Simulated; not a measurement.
# Li on Ti(0001): change of the work function

Wanted: Δφ(θ) for Li/Ti(0001), starting from the fcc site.

Method: plane-wave DFT, PBE, built-in PAW.

**1. The starting structure**

The cell holds 4 atoms: 4 Ti. Cell: a = 2.950 Å, b = 2.950 Å, c = 25.027 Å, α = 90.0°, β = 90.0°, γ = 60.0°. Vacuum lies along c.

**2. The clean slab**

The bare slab comes first, as the zero from which every change is counted. The two lowest layers are held at bulk places and the upper ones relax. The dipole correction removes the false field that a one-sided slab makes across the periodic vacuum, so each face gets a flat vacuum level of its own.

The input, input.yaml:

```yaml
crystal:
  lattice:
    - [2.95, 0.0, 0.0]
    - [1.475, 2.5547749412, 0.0]
    - [0.0, 0.0, 25.0269]
  atoms:
    - { symbol: Ti, position: [0.6666666667, 0.6666666667, 0.3596130564] }
    - { symbol: Ti, position: [0.0, 0.0, 0.4532043521] }
    - { symbol: Ti, position: [0.6666666667, 0.6666666667, 0.5467956479] }
    - { symbol: Ti, position: [0.0, 0.0, 0.6403869436] }
kpoints:
  mp_grid: { grid: [12, 12, 1] }
hamiltonian:
  xc: pbe
scf:
  occupations: { method: fermi_dirac, width: 0.1 }
  convergence: { dr2_threshold: 1.0e-08 }
efield:
  axis: 3
  dipole_correction: true
  ramp_position: 0.97
  ramp_width: 0.06
relax:
  f_tol: 0.02
  max_steps: 60
  constraints: [{ sites: [0, 1] }]
output:
  write_potential: true
  write_density: true
  volumetric_format: npy
```

Command:

```bash
> dft run input.yaml --threads 4 --pin off --max-ram 16384MiB --backend cpu --events-out ev --progress --plain --runs-dir out
```

Numbers of over 12 decimals in the logs are rounded to 6 here.

What it wrote:

```text
Engine: dft, aarch64-unknown-linux-gnu
Pseudopotentials: kind: paw
Pseudopotential: Ti, paw, valence charge 12, recommended cutoff 420 eV (normal), Ti.paw
Functional definition: PBE
  parameter kappa = 0.804
  parameter beta = 0.066725
  exchange = pbe_x(kappa = kappa, mu = beta*pi^2/3)
  correlation = pbe_c(beta = beta)
Crystal: 4 atoms, lattice volume = 188.617 Å³
Basis set: ecut = 420 eV, 3611 PW (Γ), exchange–correlation on 40×40×360 points (8 copies of the dense FFT grid, shifted against one another)
Bands: 29, of which v1, the nominal top of the filled ones, is band 24 counted from 1 (23 counted from 0)
Symmetry: 6 space group operations
k-points: 19 of 144 (time reversal used)
Non-local potential: Ti, projectors of the file, l = 0: 3, l = 1: 2, l = 2: 3, l = 3: 1
PAW form: soft (Blöchl's): semilocal exchange-correlation on the pseudo side does not see the compensation charge
PAW one-centre angular grid: Ti, 590 points (default); XC on 64 Gauss nodes
Initial density: superposition of atomic densities (neutral atoms: chi_scale 0, normalization atom), corrected by the library's trained network
Initial wavefunctions: pseudopotential atomic-orbital guess
Functional: x = pbe(κ = 0.804, μ = 0.219515), c = pbe(β = 0.066725)
SCF iter   1: F=—  HF=-9996.827743 eV  |F-HF|=—  |Δ(HF+E_count)|=         —  Δρ=6.22e-3  dr2=3.89e-1  ethr=1.77e-3  p=0.000 e·Å  D=5.72e-14 V/Å  ΔV_dip=-0.00 eV  dr2_dipole=9.47e-6  V_vac-E_F(+/−)=4.09/4.09 eV  ⟨swp⟩=7.0  Hψ=5629  notcnv=0
efield: sawtooth ramp at fractional position 0.9700 (set: `efield.ramp_position`, or a place that a band, a saddle search or an elastic batch's reference lends), width 0.0600; the density the first Hamiltonian is built on has a dipole p = 0.000 e·Å; the dipole correction subtracts the counter field D = 5.72e-14 V/Å, which shifts the + side's vacuum level by -0.00 eV against the − side's; the planar-averaged density in the ramp window peaks in size at 3.0e-5 e/Å³
automatic band count: the SCF goes on with 34 bands, as 29 were too few: the levels above may hold too much charge
preconditioner: auto → LDOS  [metal: Δε(μ)=0.033 eV  Ē_g=2.762 eV  σ=0.100 eV  W_gap=0.08  n_scr=16 (ndim 8)  ℏωp=10.8 eV  f_vac=0.550  D(μ)=8.41/eV (n_scr^D=88)  β→1.0]
SCF iter   2: F=—  HF=-9996.820566 eV  |F-HF|=—  |Δ(HF+E_count)|=   7.18e-3  Δρ=2.07e-3  dr2=1.66e-2  ethr=8.11e-4  p=-0.000 e·Å  D=-3.83e-5 V/Å  ΔV_dip=0.00 eV  dr2_dipole=2.48e-6  V_vac-E_F(+/−)=4.36/4.36 eV  ⟨swp⟩=1.9  Hψ=850  notcnv=0
SCF iter   3: F=—  HF=-9996.820324 eV  |F-HF|=—  |Δ(HF+E_count)|=   2.43e-4  Δρ=7.15e-4  dr2=2.59e-3  ethr=3.45e-5  p=-0.000 e·Å  D=-4.47e-5 V/Å  ΔV_dip=0.00 eV  dr2_dipole=9.85e-8  V_vac-E_F(+/−)=4.36/4.36 eV  ⟨swp⟩=2.1  Hψ=828  notcnv=0
SCF iter   4: F=—  HF=-9996.820197 eV  |F-HF|=—  |Δ(HF+E_count)|=   1.27e-4  Δρ=1.83e-4  dr2=7.43e-5  ethr=5.40e-6  p=-0.000 e·Å  D=-7.22e-6 V/Å  ΔV_dip=0.00 eV  dr2_dipole=6.13e-7  V_vac-E_F(+/−)=4.39/4.39 eV  ⟨swp⟩=2.0  Hψ=788  notcnv=0
SCF iter   5: F=—  HF=-9996.820294 eV  |F-HF|=—  |Δ(HF+E_count)|=   9.74e-5  Δρ=1.05e-4  dr2=4.27e-5  ethr=1.55e-7  p=-0.000 e·Å  D=-6.02e-6 V/Å  ΔV_dip=0.00 eV  dr2_dipole=2.14e-9  V_vac-E_F(+/−)=4.40/4.40 eV  ⟨swp⟩=3.4  Hψ=1271  notcnv=0
SCF iter   6: F=—  HF=-9996.820299 eV  |F-HF|=—  |Δ(HF+E_count)|=   5.17e-6  Δρ=3.45e-5  dr2=6.91e-6  ethr=8.90e-8  p=0.000 e·Å  D=5.34e-6 V/Å  ΔV_dip=-0.00 eV  dr2_dipole=4.49e-12  V_vac-E_F(+/−)=4.41/4.41 eV  ⟨swp⟩=2.2  Hψ=859  notcnv=0
SCF iter   7: F=—  HF=-9996.820326 eV  |F-HF|=—  |Δ(HF+E_count)|=   2.63e-5  Δρ=9.73e-6  dr2=2.31e-7  ethr=1.44e-8  p=0.000 e·Å  D=4.34e-6 V/Å  ΔV_dip=-0.00 eV  dr2_dipole=2.61e-10  V_vac-E_F(+/−)=4.41/4.41 eV  ⟨swp⟩=1.5  Hψ=670  notcnv=0
SCF iter   8: F=—  HF=-9996.820326 eV  |F-HF|=—  |Δ(HF+E_count)|=   3.11e-7  Δρ=4.96e-6  dr2=7.05e-8  ethr=4.82e-10  p=0.000 e·Å  D=3.41e-6 V/Å  ΔV_dip=-0.00 eV  dr2_dipole=1.15e-11  V_vac-E_F(+/−)=4.41/4.41 eV  ⟨swp⟩=3.0  Hψ=1249  notcnv=0
SCF iter   9: F=-9996.820326 eV  HF=-9996.820326 eV  |F-HF|=4.66e-9  |Δ(HF+E_count)|=   1.10e-8  Δρ=1.31e-6  dr2=3.16e-9  ethr=2.08e-11  p=0.000 e·Å  D=1.86e-6 V/Å  ΔV_dip=-0.00 eV  dr2_dipole=2.64e-11  V_vac-E_F(+/−)=4.41/4.41 eV  ⟨swp⟩=7.9  Hψ=4145  notcnv=0
SCF 1 converged in 9 iterations: F = -9996.820326 eV  dr2 = 3.16e-9
  greatest PAW one-centre occupation: 0.999 electrons in one spin orbital (limit 2), on the Ti atom at site 2 (counted from 0), in its partial waves of l = 0
relax step   1: F+E_penalty+E_count = -9996.82032589 eV  Δ(F+E_penalty+E_count) = +0.000e0 eV  max|allowed force component| = 6.136e-1 eV/Å  Δτ_max = 0.0000 Å  (9 SCF iters, accepted)
Bands: 34, of which v1, the nominal top of the filled ones, is band 24 counted from 1 (23 counted from 0)
Initial density: handed on by an earlier stage of this run
Initial wavefunctions: those handed on with the density
SCF iter   1: F=—  HF=-9997.020719 eV  |F-HF|=—  |Δ(HF+E_count)|=         —  Δρ=1.54e-2  dr2=3.23e0  ethr=3.10e-3  p=0.000 e·Å  D=6.90e-7 V/Å  ΔV_dip=-0.00 eV  dr2_dipole=2.03e-1  V_vac-E_F(+/−)=4.45/4.45 eV  ⟨swp⟩=4.8  Hψ=1854  notcnv=0
efield: sawtooth ramp at fractional position 0.9700 (set: `efield.ramp_position`, or a place that a band, a saddle search or an elastic batch's reference lends), width 0.0600; the density the first Hamiltonian is built on has a dipole p = 0.000 e·Å; the dipole correction subtracts the counter field D = 6.90e-7 V/Å, which shifts the + side's vacuum level by -0.00 eV against the − side's; the planar-averaged density in the ramp window peaks in size at 8.7e-6 e/Å³
preconditioner: auto → LDOS  [metal: Δε(μ)=0.006 eV  Ē_g=2.864 eV  σ=0.100 eV  W_gap=0.02  n_scr=16 (ndim 8)  ℏωp=10.8 eV  f_vac=0.560  D(μ)=7.32/eV (n_scr^D=62)  β→1.0]
SCF iter   2: F=—  HF=-9996.896701 eV  |F-HF|=—  |Δ(HF+E_count)|=   1.24e-1  Δρ=7.26e-3  dr2=5.18e-1  ethr=3.10e-3  p=0.018 e·Å  D=1.74e-2 V/Å  ΔV_dip=-0.44 eV  dr2_dipole=8.81e-2  V_vac-E_F(+/−)=4.00/4.43 eV  ⟨swp⟩=2.1  Hψ=1128  notcnv=0
SCF iter   3: F=—  HF=-9996.864918 eV  |F-HF|=—  |Δ(HF+E_count)|=   3.18e-2  Δρ=2.42e-3  dr2=6.44e-2  ethr=1.08e-3  p=0.007 e·Å  D=6.93e-3 V/Å  ΔV_dip=-0.17 eV  dr2_dipole=1.04e-2  V_vac-E_F(+/−)=4.26/4.43 eV  ⟨swp⟩=2.1  Hψ=988  notcnv=0
SCF iter   4: F=—  HF=-9996.859779 eV  |F-HF|=—  |Δ(HF+E_count)|=   5.14e-3  Δρ=9.85e-4  dr2=8.07e-3  ethr=1.34e-4  p=0.007 e·Å  D=6.69e-3 V/Å  ΔV_dip=-0.17 eV  dr2_dipole=2.47e-3  V_vac-E_F(+/−)=4.26/4.43 eV  ⟨swp⟩=2.1  Hψ=974  notcnv=0
SCF iter   5: F=—  HF=-9996.859571 eV  |F-HF|=—  |Δ(HF+E_count)|=   2.08e-4  Δρ=1.72e-4  dr2=9.56e-5  ethr=1.68e-5  p=0.006 e·Å  D=5.68e-3 V/Å  ΔV_dip=-0.14 eV  dr2_dipole=1.68e-5  V_vac-E_F(+/−)=4.29/4.43 eV  ⟨swp⟩=1.9  Hψ=759  notcnv=0
SCF iter   6: F=—  HF=-9996.859598 eV  |F-HF|=—  |Δ(HF+E_count)|=   2.75e-5  Δρ=9.00e-5  dr2=6.59e-5  ethr=1.99e-7  p=0.005 e·Å  D=5.13e-3 V/Å  ΔV_dip=-0.13 eV  dr2_dipole=5.10e-6  V_vac-E_F(+/−)=4.30/4.43 eV  ⟨swp⟩=2.3  Hψ=888  notcnv=0
SCF iter   7: F=—  HF=-9996.859606 eV  |F-HF|=—  |Δ(HF+E_count)|=   8.13e-6  Δρ=5.04e-5  dr2=8.15e-6  ethr=1.37e-7  p=0.005 e·Å  D=4.68e-3 V/Å  ΔV_dip=-0.12 eV  dr2_dipole=1.85e-6  V_vac-E_F(+/−)=4.31/4.43 eV  ⟨swp⟩=1.7  Hψ=678  notcnv=0
SCF iter   8: F=—  HF=-9996.859637 eV  |F-HF|=—  |Δ(HF+E_count)|=   3.11e-5  Δρ=1.65e-5  dr2=1.25e-6  ethr=1.70e-8  p=0.005 e·Å  D=4.37e-3 V/Å  ΔV_dip=-0.11 eV  dr2_dipole=3.61e-8  V_vac-E_F(+/−)=4.32/4.43 eV  ⟨swp⟩=2.5  Hψ=1020  notcnv=0
SCF iter   9: F=—  HF=-9996.859637 eV  |F-HF|=—  |Δ(HF+E_count)|=   1.30e-7  Δρ=6.35e-6  dr2=1.45e-7  ethr=2.60e-9  p=0.004 e·Å  D=4.27e-3 V/Å  ΔV_dip=-0.11 eV  dr2_dipole=6.59e-9  V_vac-E_F(+/−)=4.32/4.43 eV  ⟨swp⟩=2.1  Hψ=814  notcnv=0
SCF iter  10: F=—  HF=-9996.859637 eV  |F-HF|=—  |Δ(HF+E_count)|=   2.23e-8  Δρ=1.77e-6  dr2=1.75e-8  ethr=3.01e-10  p=0.004 e·Å  D=4.25e-3 V/Å  ΔV_dip=-0.11 eV  dr2_dipole=1.63e-9  V_vac-E_F(+/−)=4.32/4.43 eV  ⟨swp⟩=2.6  Hψ=940  notcnv=0
SCF iter  11: F=-9996.859637 eV  HF=-9996.859637 eV  |F-HF|=8.57e-10  |Δ(HF+E_count)|=   7.38e-9  Δρ=6.03e-7  dr2=2.44e-9  ethr=2.08e-11  p=0.004 e·Å  D=4.24e-3 V/Å  ΔV_dip=-0.11 eV  dr2_dipole=4.98e-10  V_vac-E_F(+/−)=4.32/4.43 eV  ⟨swp⟩=9.3  Hψ=3722  notcnv=0
SCF 2 converged in 11 iterations: F = -9996.859637 eV  dr2 = 2.44e-9
  greatest PAW one-centre occupation: 0.999 electrons in one spin orbital (limit 2), on the Ti atom at site 1 (counted from 0), in its partial waves of l = 0
relax step   2: F+E_penalty+E_count = -9996.85963747 eV  Δ(F+E_penalty+E_count) = -3.931e-2 eV  max|allowed force component| = 4.318e-1 eV/Å  Δτ_max = 0.1956 Å  (11 SCF iters, accepted)
iter 1 solved again at ethr=1.59e-3 eV; its pass at ethr=3.10e-3 eV (dr2=7.66e-1 eV) is discarded
SCF iter   1: F=—  HF=-9996.908496 eV  |F-HF|=—  |Δ(HF+E_count)|=         —  Δρ=7.69e-3  dr2=8.62e-1  ethr=1.59e-3  p=0.004 e·Å  D=4.24e-3 V/Å  ΔV_dip=-0.11 eV  dr2_dipole=4.10e-2  V_vac-E_F(+/−)=4.31/4.42 eV  ⟨swp⟩=1.0  Hψ=2302  notcnv=0
efield: sawtooth ramp at fractional position 0.9700 (set: `efield.ramp_position`, or a place that a band, a saddle search or an elastic batch's reference lends), width 0.0600; the density the first Hamiltonian is built on has a dipole p = 0.004 e·Å; the dipole correction subtracts the counter field D = 4.24e-3 V/Å, which shifts the + side's vacuum level by -0.11 eV against the − side's; the planar-averaged density in the ramp window peaks in size at 7.3e-6 e/Å³
preconditioner: auto → LDOS  [metal: Δε(μ)=0.012 eV  Ē_g=2.791 eV  σ=0.100 eV  W_gap=0.03  n_scr=16 (ndim 8)  ℏωp=10.8 eV  f_vac=0.555  D(μ)=7.84/eV (n_scr^D=74)  β→1.0]
SCF iter   2: F=—  HF=-9996.881424 eV  |F-HF|=—  |Δ(HF+E_count)|=   2.71e-2  Δρ=3.90e-3  dr2=1.36e-1  ethr=1.59e-3  p=-0.001 e·Å  D=-1.03e-3 V/Å  ΔV_dip=0.03 eV  dr2_dipole=2.98e-5  V_vac-E_F(+/−)=4.46/4.44 eV  ⟨swp⟩=2.1  Hψ=803  notcnv=0
SCF iter   3: F=—  HF=-9996.876836 eV  |F-HF|=—  |Δ(HF+E_count)|=   4.59e-3  Δρ=1.02e-3  dr2=7.96e-3  ethr=2.84e-4  p=0.001 e·Å  D=1.33e-3 V/Å  ΔV_dip=-0.03 eV  dr2_dipole=4.47e-4  V_vac-E_F(+/−)=4.39/4.43 eV  ⟨swp⟩=2.0  Hψ=893  notcnv=0
SCF iter   4: F=—  HF=-9996.876294 eV  |F-HF|=—  |Δ(HF+E_count)|=   5.42e-4  Δρ=2.15e-4  dr2=1.88e-4  ethr=1.66e-5  p=0.001 e·Å  D=1.32e-3 V/Å  ΔV_dip=-0.03 eV  dr2_dipole=4.33e-5  V_vac-E_F(+/−)=4.39/4.43 eV  ⟨swp⟩=2.0  Hψ=779  notcnv=0
SCF iter   5: F=—  HF=-9996.876314 eV  |F-HF|=—  |Δ(HF+E_count)|=   2.03e-5  Δρ=8.59e-5  dr2=4.19e-5  ethr=3.92e-7  p=0.002 e·Å  D=1.54e-3 V/Å  ΔV_dip=-0.04 eV  dr2_dipole=6.00e-6  V_vac-E_F(+/−)=4.39/4.42 eV  ⟨swp⟩=2.3  Hψ=962  notcnv=0
SCF iter   6: F=—  HF=-9996.876353 eV  |F-HF|=—  |Δ(HF+E_count)|=   3.85e-5  Δρ=3.19e-5  dr2=6.27e-6  ethr=8.73e-8  p=0.002 e·Å  D=1.75e-3 V/Å  ΔV_dip=-0.04 eV  dr2_dipole=2.46e-7  V_vac-E_F(+/−)=4.38/4.42 eV  ⟨swp⟩=2.0  Hψ=789  notcnv=0
SCF iter   7: F=—  HF=-9996.876383 eV  |F-HF|=—  |Δ(HF+E_count)|=   3.04e-5  Δρ=1.32e-5  dr2=9.85e-7  ethr=1.31e-8  p=0.002 e·Å  D=1.88e-3 V/Å  ΔV_dip=-0.05 eV  dr2_dipole=1.33e-7  V_vac-E_F(+/−)=4.38/4.42 eV  ⟨swp⟩=2.1  Hψ=797  notcnv=0
SCF iter   8: F=—  HF=-9996.876384 eV  |F-HF|=—  |Δ(HF+E_count)|=   1.86e-7  Δρ=5.15e-6  dr2=2.26e-7  ethr=2.05e-9  p=0.002 e·Å  D=1.96e-3 V/Å  ΔV_dip=-0.05 eV  dr2_dipole=1.79e-8  V_vac-E_F(+/−)=4.37/4.42 eV  ⟨swp⟩=2.1  Hψ=829  notcnv=0
SCF iter   9: F=-9996.876384 eV  HF=-9996.876384 eV  |F-HF|=5.95e-9  |Δ(HF+E_count)|=   1.34e-8  Δρ=1.63e-6  dr2=7.68e-9  ethr=2.08e-11  p=0.002 e·Å  D=1.99e-3 V/Å  ΔV_dip=-0.05 eV  dr2_dipole=3.83e-10  V_vac-E_F(+/−)=4.37/4.42 eV  ⟨swp⟩=8.6  Hψ=4536  notcnv=0
SCF 3 converged in 9 iterations: F = -9996.876384 eV  dr2 = 7.68e-9
relax step   3: F+E_penalty+E_count = -9996.87638356 eV  Δ(F+E_penalty+E_count) = -1.675e-2 eV  max|allowed force component| = 1.190e-2 eV/Å  Δτ_max = 0.0899 Å  (9 SCF iters, accepted)
NSCF: frozen V_eff on 19 k-points
the band table was solved once a step of the walk had ended and its energy, with any forces and stress, was formed, with the checks that follow a solve (2893 applications of the Hamiltonian). They found nothing against the state; the energy, forces and stress were not computed again (output.eigenvalues in the input reference)
WARN: The input density's exchange-correlation potential varies sharply where the density is thin. Do not read a vacuum level from v_tot or v_xc, or from such a field of the output density. On a cell that repeats whose density bears no net charge and no dipole along the vacuum's axis use v_es (v_loc + v_h of the components); under efield.dipole_correction with no amplitude use v_es + v_field, which holds any external [...]
SCF converged after 9 iterations
Free energy (F): -9996.876384 eV
Harris-Foulkes:  -9996.876384 eV  (|F-HF|=5.95e-9)
Internal energy: -9996.623465 eV  (E = F + TS)
E sigma→0 (E₀):  -9996.749924 eV
Entropy (-TS):   -0.252919 eV (-63.230 meV/atom)
Fermi energy:    2.290332 eV
Dipole field:    D = 0.002018 V/Å  (p = 0.002104 e·Å, saw-weighted, corrected)
Work function:   Φ+ = 4.3729 eV   Φ− = 4.4234 eV
Levels:          The Fermi level and band energies are counted from a zero that moves with the ramp; work functions are not
--- Per-component energies (eV) ---
  E_band       = -1160.708086
  E_kinetic    = 1085.706683
  E_local      = -50168.131695  (includes V_loc(G=0)·N_el)
  E_nonlocal   = 34.277157
  E_hartree    = 24527.751569
  E_xc         = -386.964372
  E_vxc        = -483.802244  (∫ρ·V_xc dr)
  E_paw        = -4190.770097  (= ΣΔE_a)
  E_vpaw       = -684.249600  (= ΣTr[D̂ρ^β])
  E_aug_tail   = 0.000492  (compensation charges beyond the density's cutoff)
  E_efield     = 0.000002  (sawtooth field / dipole correction)
  E_vefield    = 0.000915  (∫n·V_field dr)
  E_ewald      = 19101.506797
  E_smearing   = -0.252919  (= −TS)
  E_closure    = -0.000000  (closes the sum)
  Σ components = -9996.876384   (vs F -9996.876384, Δ=0.00e0)
--- Forces (eV/Å), atoms counted from 1 ---
  atom   1  Ti     0.00000000     0.00000000     0.60717096
  atom   2  Ti     0.00000000    -0.00000000    -0.58698495
  atom   3  Ti     0.00000000     0.00000000    -0.00824482
  atom   4  Ti    -0.00000000    -0.00000000    -0.01190260
  max |Σ_I F_I| component: 3.86e-5 eV/Å
--- Band table (eV; the first three rows and the last of 19) ---
  k-point 0: bands = [... 20 lower, 2.0512, 2.2819, 2.7160, 2.7943, 2.9364, 2.9364, 3.0094, 3.0094, ... 6 higher]
  k-point 1: bands = [... 20 lower, 1.9894, 2.2496, 2.5399, 2.6448, 2.8456, 2.9373, 3.0405, 3.0898, ... 6 higher]
  k-point 2: bands = [... 20 lower, 1.7486, 2.0197, 2.1514, 2.4575, 2.5617, 2.7274, 3.0024, 3.2370, ... 6 higher]
  k-point 18: bands = [... 20 lower, 1.1279, 1.5089, 1.5929, 2.2386, 2.2466, 2.3803, 2.4174, 2.5706, ... 6 higher]
--- Relaxed structure (3 steps of the walk, 3 accepted, 0 SCFs on fresh bases) ---
  F+E_penalty+E_count = -9996.87638356 eV   max|allowed force component| = 1.190e-2 eV/Å
  atoms:
    - { symbol: Ti, position: [0.666667, 0.666667, 0.3596130564] }
    - { symbol: Ti, position: [0.0, 0.0, 0.4532043521] }
    - { symbol: Ti, position: [0.666667, 0.666667, 0.549513] }
    - { symbol: Ti, position: [0, 0, 0.636167] }
```

Wall time 10 s (4 threads of Arm Neoverse V1, shared host); peak memory 0.51 GiB; 38 s of CPU time.

The steps of the relaxation:

```
step  energy less that of the first step (eV)  largest force component (eV/Å)
   1                                   0.0000                          0.6136
   2                                  -0.0393                          0.4318
   3                                  -0.0561                          0.0119
```

The run keeps the 6 symmetry operations that it works with, so distortions that break them were not tested.

The atoms that moved most (Å):

```
atom     dx     dy      dz  length
 Ti4  0.000  0.000  -0.106   0.106
 Ti3  0.000  0.000   0.068   0.068
```

This step gave:

- energy at zero smearing: -9996.7499 eV
- work function, upper face: 4.373 eV
- work function, lower face: 4.423 eV
- dipole along the normal: 0.002104 e·Å
- step between the vacuum levels: -0.05051 eV

Running mean over 2.342 Å of the planar mean; the ramp of the sawtooth is left out. Table of electron's electrostatic potential energy less the Fermi level by z:

z (Å), electron's electrostatic potential energy less the Fermi level (eV) and a bar from the least value:
```
      3.5       4.42 ##############################
      4.0       4.42 ##############################
      4.5       4.42 ##############################
      5.0       4.40 ##############################
      5.5       4.36 ##############################
      6.0       4.24 ##############################
      6.5       3.89 #############################
      7.0       2.89 ##########################
      7.5       0.39 ####################
      8.0      -3.13 ###########
      8.5      -5.88 ####
      9.0      -6.74 ##
      9.5      -6.71 ##
     10.0      -6.59 ###
     10.5      -6.56 ###
     11.0      -6.58 ###
     11.5      -6.56 ###
     12.0      -6.38 ###
     12.5      -6.24 ####
     13.0      -6.32 ###
     13.5      -6.57 ###
     14.0      -6.94 ##
     14.5      -7.53 
     15.0      -7.68 
     15.5      -7.32 #
     16.0      -6.81 ##
     16.5      -5.57 #####
     17.0      -2.61 #############
     17.5       0.85 #####################
     18.0       3.07 ###########################
     18.5       3.92 #############################
     19.0       4.22 #############################
     19.5       4.32 ##############################
     20.0       4.36 ##############################
     20.5       4.37 ##############################
     21.0       4.37 ##############################
     21.5       4.37 ##############################
```

The relaxation took 3 steps and lowered the energy by 0.056 eV; the largest force on the free atoms ends at 0.012 eV/Å.

The work function of the upper face is 4.37 eV.

(Continued in part 2 of 4.)

[Logs are printed without paths, hosts, clocks, repeated set-up lines and the standing remarks that a program may print on its own settings, such as how far it seeks lower states.]

[Hosts, paths, dates, database ids (printed as entryN), source tags and the programs' standing remarks are cut or masked in the printed files.]

[Maps of the electrostatic potential energy from the program leave out the sawtooth potential of an applied field or a dipole correction, so their vacuum need not be flat; planar profiles and work functions include it.]
